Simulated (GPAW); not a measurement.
## Work function of InCl3 monolayer at several levels

Wanted: work functions and dipole of InCl3 monolayer, with the cost of each level. Where a layer proves gapped, the work function hangs on where the smearing puts the Fermi level, and the band edges take its place.

Program: GPAW 26.7.0. Level of theory: GPAW, PAW setups; layer in a repeated cell with vacuum, relaxation of atoms and in-plane cell, in the first sound run; inputs show where later runs differ. Results are calculated unless marked as measured.

This is a report of a sequence of runs, with most program output left out.

## (1) Starting point

The cell holds 8 atoms: 6 Cl and 2 In. Its edges and angles: a = 6.052 Å, b = 6.052 Å, c = 16.759 Å, α = 90.0°, β = 90.0°, γ = 120.0°. Vacuum lies along c.

Structure file:

```cif
data_structure
_symmetry_space_group_name_H-M 'P 1'
_symmetry_Int_Tables_number 1
_cell_length_a 6.0515
_cell_length_b 6.0515
_cell_length_c 16.7595
_cell_angle_alpha 90.000
_cell_angle_beta 90.000
_cell_angle_gamma 120.000
_cell_volume 531.52
loop_
_atom_site_label
_atom_site_type_symbol
_atom_site_fract_x
_atom_site_fract_y
_atom_site_fract_z
_atom_site_occupancy
Cl1 Cl 0.64000 0.00000 0.41767 1
Cl2 Cl 0.00000 0.64000 0.41767 1
Cl3 Cl 0.36000 0.36000 0.41767 1
In4 In 0.33333 0.66667 0.50000 1
In5 In 0.66667 0.33333 0.50000 1
Cl6 Cl 0.36000 0.00000 0.58233 1
Cl7 Cl 0.00000 0.36000 0.58233 1
Cl8 Cl 0.64000 0.64000 0.58233 1
```

## (2) Relaxation

The atoms are relaxed first, since the surface dipole, and with it the work function, follows the positions of the outer layers.

File run.py:

```python
import json
import numpy as np
from ase import Atoms
from ase.filters import FrechetCellFilter
from ase.optimize import BFGS
from gpaw import GPAW, PW

slab = Atoms(
    ['Cl', 'Cl', 'Cl', 'In', 'In', 'Cl', 'Cl', 'Cl'],
    positions=[
        [3.87296, 0.00000, 7.00000],
        [-1.93648, 3.35408, 7.00000],
        [1.08927, 1.88667, 7.00000],
        [-0.00000, 3.49384, 8.37974],
        [3.02575, 1.74692, 8.37974],
        [2.17854, 0.00000, 9.75948],
        [-1.08927, 1.88667, 9.75948],
        [1.93648, 3.35408, 9.75948]],
    cell=[[6.0515, 0.0, 0.0], [-3.02575, 5.24075, 0.0], [0.0, 0.0, 16.7595]],
    pbc=[True, True, True])

slab.calc = GPAW(mode=PW(600), xc='PBE', kpts={'size': (6, 6, 1), 'gamma': True},
                 occupations={'name': 'fermi-dirac', 'width': 0.05}, nbands='160%',
                 convergence={'density': 1e-05}, maxiter=200,
                 symmetry={'tolerance': 1e-3}, txt='slab.txt')
result = {}
# The in-plane cell is free; stress needs a cell that repeats along all three vectors
path = []
opt = BFGS(FrechetCellFilter(slab, mask=[1, 1, 0, 0, 0, 1]), maxstep=0.2)
opt.attach(lambda: path.append((slab.get_potential_energy(), slab.positions.tolist(), slab.get_forces().tolist())))
result['relaxed'] = bool(opt.run(fmax=0.02, steps=45))
result['path'] = path
result['cell'] = slab.cell.tolist()
print('in-plane lattice', slab.cell.cellpar().round(4)[[0, 1, 5]])
energy = slab.get_potential_energy()
fermi = slab.calc.get_fermi_level()
v = slab.calc.get_electrostatic_potential().mean((0, 1)) - fermi
n = slab.calc.get_pseudo_density().mean((0, 1))
L = slab.cell[2, 2]
z = np.arange(len(v)) * L / len(v)
low, high = slab.positions[:, 2].min(), slab.positions[:, 2].max()
below, above = np.interp([low - 4.8, high + 4.8], z, v)
slopes = [np.interp(x, z, np.gradient(v, z)) for x in (low - 4.8, high + 4.8)]
eps = np.array([[slab.calc.get_eigenvalues(k, s) for k in range(len(slab.calc.get_ibz_k_points()))]
                for s in range(slab.calc.get_number_of_spins())]) - fermi
top, bottom = eps[eps < 0].max(), eps[eps > 0].min()
dipole = slab.get_dipole_moment()[2]
print(f'energy {energy:.4f} eV, Fermi level {fermi:.4f} eV, dipole {dipole:.5f} e A')
print(f'potential 4.8 A off the faces, from the Fermi level: lower {below:.4f} eV, upper {above:.4f} eV')
print(f'slope of the potential there: lower {slopes[0]:.5f}, upper {slopes[1]:.5f} eV/A')
print(f'nearest levels on the mesh: {top:.4f} and {bottom:.4f} eV')
print('magnetic moment', round(slab.get_magnetic_moment(), 3))
result.update(energy=energy, fermi=fermi, dipole=dipole, below=below, above=above, slopes=slopes, edges=[top, bottom],
              z=z.tolist(), v=v.tolist(), n=n.tolist(), positions=slab.positions.tolist(),
              forces=slab.get_forces(apply_constraint=False).tolist(), moments=slab.get_magnetic_moments().tolist())
json.dump(result, open('result.json', 'w'))
```

The run is started by

```sh
$ OMP_NUM_THREADS=1 OPENBLAS_NUM_THREADS=1 python run.py
```

Run time: 43 min. Hardware: 1 thread of Arm Neoverse V2, shared host; peak memory 0.87 GiB.

This step gave:

```yaml
dipole_along_the_normal: -5.05e-4 e·Å
levels_nearest_the_fermi_level_on_the_mesh: -1.863, 1.938 eV from the Fermi level
```

Table of electrostatic potential energy of an electron (without an applied field's), less the Fermi level, planar mean by z:

z (Å), electrostatic potential energy of an electron (without an applied field's), less the Fermi level, planar mean (eV) and a bar from the least value:
```
        0        6.4 ##############################
        1        6.4 ##############################
        2        6.4 ##############################
        3        6.4 ##############################
        4        6.4 ##############################
        5        6.3 ##############################
        6        4.7 ###########################
        7      -10.7 
        8       -4.1 ############
        9       -1.6 ################
       10       -8.9 ###
       11        5.6 #############################
       12        6.3 ##############################
       13        6.4 ##############################
       14        6.4 ##############################
       15        6.4 ##############################
       16        6.4 ##############################
```

The pseudo valence density, planar mean oscillates, so the rows of the table below give means over windows of 1 Å about each position, cut where the curve ends. Its maxima inside the range that stand out by 2 % of the span (Å: e/Å³): 7.2: 0.407, 8.4: 0.742, 9.6: 0.407. Its minima: 7.7: 0.305, 9.1: 0.305.

Pseudo valence density, planar mean against z; means over each step:

```tsv
z (Å)	pseudo valence density, planar mean (e/Å³)
3	6.8e-6
4	1.9e-4
5	0.00585
6	0.136
7	0.376
8	0.477
9	0.403
10	0.352
11	0.0714
12	0.00251
13	8.8e-5
14	3.2e-6
```

The relaxation lowered the energy of the cell by 1.86 eV (energies extrapolated to zero smearing; the optimiser's log prints free energies). The largest force left on a free atom is 0.0071 eV/Å.

## (3) The slab's potential

With the geometry fixed, the planar mean of the potential gives the vacuum level on each side.

This step: GPAW, PAW setups; slab in vacuum (GPAW 26.7.0).

The cell differs from the one that the last finished run ended in (c 16.759 → 16.925 Å).

File run.py:

```python
import json
import numpy as np
from ase import Atoms
from gpaw import GPAW, PW

slab = Atoms(
    ['Cl', 'Cl', 'Cl', 'In', 'In', 'Cl', 'Cl', 'Cl'],
    positions=[
        [4.18611, 0.00000, 7.00000],
        [-2.09305, 3.62527, 7.00000],
        [1.18871, 2.05890, 7.00000],
        [0.00000, 3.78946, 8.46242],
        [3.28176, 1.89473, 8.46242],
        [2.37741, -0.00000, 9.92485],
        [-1.18871, 2.05890, 9.92485],
        [2.09305, 3.62527, 9.92485]],
    cell=[[6.56352, 0.0, 0.0], [-3.28176, 5.68417, 0.0], [0.0, 0.0, 16.9248]],
    pbc=[True, True, False])

slab.calc = GPAW(mode=PW(400), xc='PBE', kpts={'size': (6, 6, 1), 'gamma': True},
                 occupations={'name': 'fermi-dirac', 'width': 0.05}, nbands='160%',
                 convergence={'density': 1e-05}, maxiter=200,
                 poissonsolver={'dipolelayer': 'xy'},
                 symmetry={'tolerance': 1e-3}, txt='slab.txt')
result = {}
energy = slab.get_potential_energy()
fermi = slab.calc.get_fermi_level()
v = slab.calc.get_electrostatic_potential().mean((0, 1)) - fermi
n = slab.calc.get_pseudo_density().mean((0, 1))
L = slab.cell[2, 2]
z = np.arange(len(v)) * L / len(v)
low, high = slab.positions[:, 2].min(), slab.positions[:, 2].max()
below, above = np.interp([low - 4.8, high + 4.8], z, v)
slopes = [np.interp(x, z, np.gradient(v, z)) for x in (low - 4.8, high + 4.8)]
eps = np.array([[slab.calc.get_eigenvalues(k, s) for k in range(len(slab.calc.get_ibz_k_points()))]
                for s in range(slab.calc.get_number_of_spins())]) - fermi
top, bottom = eps[eps < 0].max(), eps[eps > 0].min()
dipole = slab.get_dipole_moment()[2]
print(f'energy {energy:.4f} eV, Fermi level {fermi:.4f} eV, dipole {dipole:.5f} e A')
print(f'potential 4.8 A off the faces, from the Fermi level: lower {below:.4f} eV, upper {above:.4f} eV')
print(f'slope of the potential there: lower {slopes[0]:.5f}, upper {slopes[1]:.5f} eV/A')
print(f'nearest levels on the mesh: {top:.4f} and {bottom:.4f} eV')
print('magnetic moment', round(slab.get_magnetic_moment(), 3))
result.update(energy=energy, fermi=fermi, dipole=dipole, below=below, above=above, slopes=slopes, edges=[top, bottom],
              z=z.tolist(), v=v.tolist(), n=n.tolist(), positions=slab.positions.tolist(),
              forces=slab.get_forces(apply_constraint=False).tolist(), moments=slab.get_magnetic_moments().tolist())
json.dump(result, open('result.json', 'w'))
```

It took 81 s on 1 thread; peak memory 0.36 GiB.

Numbers from this step:

| Property | Result |
| --- | --- |
| dipole along the normal | 0.001487 e·Å |
| levels nearest the Fermi level on the mesh | -1.992, 1.805 eV from the Fermi level |
| upper work function | 6.224 eV |
| lower work function | 6.231 eV |
| upper ionisation energy | 8.216 eV |

The electrostatic potential energy of an electron (without an applied field's), less the Fermi level, planar mean by z:

```tsv
z (Å)	electrostatic potential energy of an electron (without an applied field's), less the Fermi level, planar mean (eV)
0.0	6.23
0.5	6.23
1.0	6.23
1.5	6.23
2.0	6.23
2.5	6.23
3.0	6.23
3.5	6.23
4.0	6.23
4.5	6.22
5.0	6.19
5.5	6.01
6.0	4.97
6.5	-0.373
7.0	-11.2
7.5	-2.84
8.0	-3.22
8.5	-7.52
9.0	-2.41
9.5	-4.04
10.0	-10.5
10.5	1.02
11.0	5.26
11.5	6.05
12.0	6.19
12.5	6.22
13.0	6.22
13.5	6.22
14.0	6.22
14.5	6.22
15.0	6.22
15.5	6.22
16.0	6.22
16.5	6.22
```

The pseudo valence density, planar mean oscillates, so the rows of the table below give means over windows of 1 Å about each position, cut where the curve ends. Its maxima inside the range that stand out by 2 % of the span (Å: e/Å³): 6.8: 0.377, 7.4: 0.400, 8.5: 0.742, 9.5: 0.400, 10.2: 0.377. Its minima: 7.0: 0.359, 7.8: 0.302, 9.1: 0.302, 9.9: 0.359.

Pseudo valence density, planar mean against z; means over each step:

```tsv
z (Å)	pseudo valence density, planar mean (e/Å³)
3	5.6e-6
4	1.5e-4
5	0.00426
6	0.113
7	0.369
8	0.450
9	0.428
10	0.362
11	0.0927
12	0.00349
13	1.1e-4
14	4.3e-6
```

The layer is gapped, so the Fermi level lies somewhere inside the gap, set by smearing and numerics, and these work functions are no property of the material; the band edges below the vacuum level are. The potential is flat to 1.2e-4 eV/Å where it is read, so the vacuum is wide enough.

## (4) Self-consistent run: xc = "revPBE"

The same geometry under revPBE, to see how far the functional moves the levels against the vacuum.

run.py, as its differences from that of step 3:

```diff
@@ -19,3 +19,3 @@
 
-slab.calc = GPAW(mode=PW(400), xc='PBE', kpts={'size': (6, 6, 1), 'gamma': True},
+slab.calc = GPAW(mode=PW(400), xc='revPBE', kpts={'size': (6, 6, 1), 'gamma': True},
                  occupations={'name': 'fermi-dirac', 'width': 0.05}, nbands='160%',
```

Elapsed: 81 s, on 1 thread; peak memory 0.36 GiB.

Numbers from this step:

```yaml
levels_nearest_the_fermi_level_on_the_mesh: -2.007, 1.880 eV from the Fermi level
upper_work_function: 6.140 eV
lower_work_function: 6.146 eV
upper_ionisation_energy: 8.147 eV
```

Table of electrostatic potential energy of an electron (without an applied field's), less the Fermi level, planar mean by z:

z (Å), electrostatic potential energy of an electron (without an applied field's), less the Fermi level, planar mean (eV) and a bar from the least value:
```
      0.0        6.1 ##############################
      0.5        6.1 ##############################
      1.0        6.1 ##############################
      1.5        6.1 ##############################
      2.0        6.1 ##############################
      2.5        6.1 ##############################
      3.0        6.1 ##############################
      3.5        6.1 ##############################
      4.0        6.1 ##############################
      4.5        6.1 ##############################
      5.0        6.1 ##############################
      5.5        5.9 ##############################
      6.0        4.9 ############################
      6.5       -0.4 ###################
      7.0      -11.3 
      7.5       -2.9 ##############
      8.0       -3.3 ##############
      8.5       -7.6 ######
      9.0       -2.5 ###############
      9.5       -4.1 ############
     10.0      -10.6 #
     10.5        1.0 #####################
     11.0        5.2 ############################
     11.5        6.0 ##############################
     12.0        6.1 ##############################
     12.5        6.1 ##############################
     13.0        6.1 ##############################
     13.5        6.1 ##############################
     14.0        6.1 ##############################
     14.5        6.1 ##############################
     15.0        6.1 ##############################
     15.5        6.1 ##############################
     16.0        6.1 ##############################
     16.5        6.1 ##############################
```

The pseudo valence density, planar mean oscillates, so the rows of the table below give means over windows of 1 Å about each position, cut where the curve ends. Its maxima inside the range that stand out by 2 % of the span (Å: e/Å³): 6.8: 0.377, 7.4: 0.400, 8.5: 0.742, 9.5: 0.400, 10.2: 0.377. Its minima: 7.0: 0.359, 7.8: 0.302, 9.1: 0.302, 9.9: 0.359.

Table of pseudo valence density, planar mean by z; means over each step:

```tsv
z (Å)	pseudo valence density, planar mean (e/Å³)
3	5.9e-6
4	1.6e-4
5	0.00421
6	0.113
7	0.369
8	0.450
9	0.428
10	0.362
11	0.0927
12	0.00345
13	1.2e-4
14	4.5e-6
```

Force by atom:

```tsv
atom	x (eV/Å)	y (eV/Å)	z (eV/Å)	size
Cl1	0.065	0.000	-0.137	0.152
Cl2	-0.033	0.057	-0.137	0.152
Cl3	-0.033	-0.057	-0.137	0.152
In4	0.000	0.000	0.000	0.000
In5	0.000	0.000	0.000	0.000
Cl6	-0.065	0.000	0.137	0.152
Cl7	0.033	-0.057	0.137	0.152
Cl8	0.033	0.057	0.137	0.152
```

The highest filled level lies 2.01 eV under the Fermi level, so the ionisation energy from the upper face is 6.140 + 2.01 = 8.147 eV, against 8.216 eV in the base run.

## (5) Self-consistent run: xc = "RPBE"

The same geometry under RPBE, to see how far the functional moves the levels against the vacuum.

run.py, as its differences from that of step 4:

```diff
@@ -19,3 +19,3 @@
 
-slab.calc = GPAW(mode=PW(400), xc='revPBE', kpts={'size': (6, 6, 1), 'gamma': True},
+slab.calc = GPAW(mode=PW(400), xc='RPBE', kpts={'size': (6, 6, 1), 'gamma': True},
                  occupations={'name': 'fermi-dirac', 'width': 0.05}, nbands='160%',
```

Wall time 81 s (1 thread); peak memory 0.36 GiB.

Numbers from this step:

```
dipole along the normal                    : 0.001486 e·Å
levels nearest the Fermi level on the mesh : -2.010, 1.890 eV from the Fermi level
upper work function                        : 6.150 eV
lower work function                        : 6.157 eV
upper ionisation energy                    : 8.160 eV
```

The highest filled level lies 2.01 eV under the Fermi level, so the ionisation energy from the upper face is 6.150 + 2.01 = 8.160 eV, against 8.216 eV in the base run.

## (6) Self-consistent run: xc = "LDA"

The same geometry under LDA, to see how far the functional moves the levels against the vacuum.

run.py, as its differences from that of step 5:

```diff
@@ -19,3 +19,3 @@
 
-slab.calc = GPAW(mode=PW(400), xc='RPBE', kpts={'size': (6, 6, 1), 'gamma': True},
+slab.calc = GPAW(mode=PW(400), xc='LDA', kpts={'size': (6, 6, 1), 'gamma': True},
                  occupations={'name': 'fermi-dirac', 'width': 0.05}, nbands='160%',
```

Elapsed: 77 s, on 1 thread; peak memory 0.36 GiB.

This step gave:

```
dipole along the normal                    : 0.001491 e·Å
levels nearest the Fermi level on the mesh : -1.930, 1.646 eV from the Fermi level
upper work function                        : 6.446 eV
lower work function                        : 6.453 eV
upper ionisation energy                    : 8.376 eV
```

The highest filled level lies 1.93 eV under the Fermi level, so the ionisation energy from the upper face is 6.446 + 1.93 = 8.376 eV, against 8.216 eV in the base run.

## (7) Self-consistent run: xc = "vdW-DF2"

The same geometry under vdW-DF2, to see how far the functional moves the levels against the vacuum (the van der Waals functionals take revPBE setups).

run.py, as its differences from that of step 6:

```diff
@@ -19,3 +19,3 @@
 
-slab.calc = GPAW(mode=PW(400), xc='LDA', kpts={'size': (6, 6, 1), 'gamma': True},
+slab.calc = GPAW(mode=PW(400), xc='vdW-DF2', kpts={'size': (6, 6, 1), 'gamma': True},
                  occupations={'name': 'fermi-dirac', 'width': 0.05}, nbands='160%',
```

The job ended after 95 s (1 thread; peak memory 0.76 GiB).

This step gave:

| Property | Result |
| --- | --- |
| dipole along the normal | 0.001487 e·Å |
| levels nearest the Fermi level on the mesh | -2.040, 1.589 eV from the Fermi level |
| upper work function | 6.556 eV |
| lower work function | 6.562 eV |
| upper ionisation energy | 8.596 eV |

Electrostatic potential energy of an electron (without an applied field's), less the Fermi level, planar mean against z:

```tsv
z (Å)	electrostatic potential energy of an electron (without an applied field's), less the Fermi level, planar mean (eV)
0	6.56
1	6.56
2	6.56
3	6.56
4	6.56
5	6.51
6	5.22
7	-11.0
8	-3.24
9	-2.42
10	-10.4
11	5.52
12	6.52
13	6.55
14	6.56
15	6.56
16	6.56
```

The highest filled level lies 2.04 eV under the Fermi level, so the ionisation energy from the upper face is 6.556 + 2.04 = 8.596 eV, against 8.216 eV in the base run.

## (8) OptPBE vdW: xc = "optPBE-vdW"

The same geometry under optPBE-vdW, to see how far the functional moves the levels against the vacuum (the van der Waals functionals take revPBE setups).

run.py, as its differences from that of step 7:

```diff
@@ -19,3 +19,3 @@
 
-slab.calc = GPAW(mode=PW(400), xc='vdW-DF2', kpts={'size': (6, 6, 1), 'gamma': True},
+slab.calc = GPAW(mode=PW(400), xc='optPBE-vdW', kpts={'size': (6, 6, 1), 'gamma': True},
                  occupations={'name': 'fermi-dirac', 'width': 0.05}, nbands='160%',
```

Elapsed: 1.7 min, on 1 thread; peak memory 0.76 GiB.

Numbers from this step:

| Property | Result |
| --- | --- |
| dipole along the normal | 0.001486 e·Å |
| levels nearest the Fermi level on the mesh | -2.063, 1.717 eV from the Fermi level |
| upper work function | 6.360 eV |
| lower work function | 6.366 eV |
| upper ionisation energy | 8.423 eV |

Table of electrostatic potential energy of an electron (without an applied field's), less the Fermi level, planar mean by z:

```tsv
z (Å)	electrostatic potential energy of an electron (without an applied field's), less the Fermi level, planar mean (eV)
0.0	6.36
0.5	6.37
1.0	6.37
1.5	6.37
2.0	6.37
2.5	6.37
3.0	6.37
3.5	6.37
4.0	6.36
4.5	6.36
5.0	6.32
5.5	6.12
6.0	5.05
6.5	-0.324
7.0	-11.2
7.5	-2.86
8.0	-3.26
8.5	-7.56
9.0	-2.45
9.5	-4.05
10.0	-10.5
10.5	1.07
11.0	5.35
11.5	6.16
12.0	6.32
12.5	6.35
13.0	6.36
13.5	6.36
14.0	6.36
14.5	6.36
15.0	6.36
15.5	6.36
16.0	6.36
16.5	6.36
```

The highest filled level lies 2.06 eV under the Fermi level, so the ionisation energy from the upper face is 6.360 + 2.06 = 8.423 eV, against 8.216 eV in the base run.

## (9) Real-space grid: mode = "fd"

A real-space grid is a second complete basis, so it checks the plane-wave result.

run.py, as its differences from that of step 8:

```diff
@@ -3,3 +3,3 @@
 from ase import Atoms
-from gpaw import GPAW, PW
+from gpaw import GPAW
 
@@ -19,3 +19,3 @@
 
-slab.calc = GPAW(mode=PW(400), xc='optPBE-vdW', kpts={'size': (6, 6, 1), 'gamma': True},
+slab.calc = GPAW(mode='fd', h=0.18, xc='PBE', kpts={'size': (6, 6, 1), 'gamma': True},
                  occupations={'name': 'fermi-dirac', 'width': 0.05}, nbands='160%',
```

Elapsed: 6.3 min, on 1 thread; peak memory 1.4 GiB.

Numbers from this step:

| Property | Result |
| --- | --- |
| dipole along the normal | 0.001431 e·Å |
| levels nearest the Fermi level on the mesh | -2.066, 1.736 eV from the Fermi level |
| upper work function | 6.149 eV |
| lower work function | 6.156 eV |
| upper ionisation energy | 8.215 eV |

Electrostatic potential energy of an electron (without an applied field's), less the Fermi level, planar mean against z:

```tsv
z (Å)	electrostatic potential energy of an electron (without an applied field's), less the Fermi level, planar mean (eV)
0	6.15
1	6.16
2	6.16
3	6.16
4	6.15
5	6.11
6	4.91
7	-11.2
8	-3.28
9	-2.48
10	-10.7
11	5.18
12	6.12
13	6.15
14	6.15
15	6.15
16	6.15
```

The highest filled level lies 2.07 eV under the Fermi level, so the ionisation energy from the upper face is 6.149 + 2.07 = 8.215 eV, against 8.216 eV in the base run.

[end of part 1 of 2]

[Logs are printed without paths, hosts, clocks, repeated set-up lines and the standing remarks that a program may print on its own settings, such as how far it seeks lower states.]

[Hosts, paths, dates, database ids (printed as entryN), source tags and the programs' standing remarks are cut or masked in the printed files.]
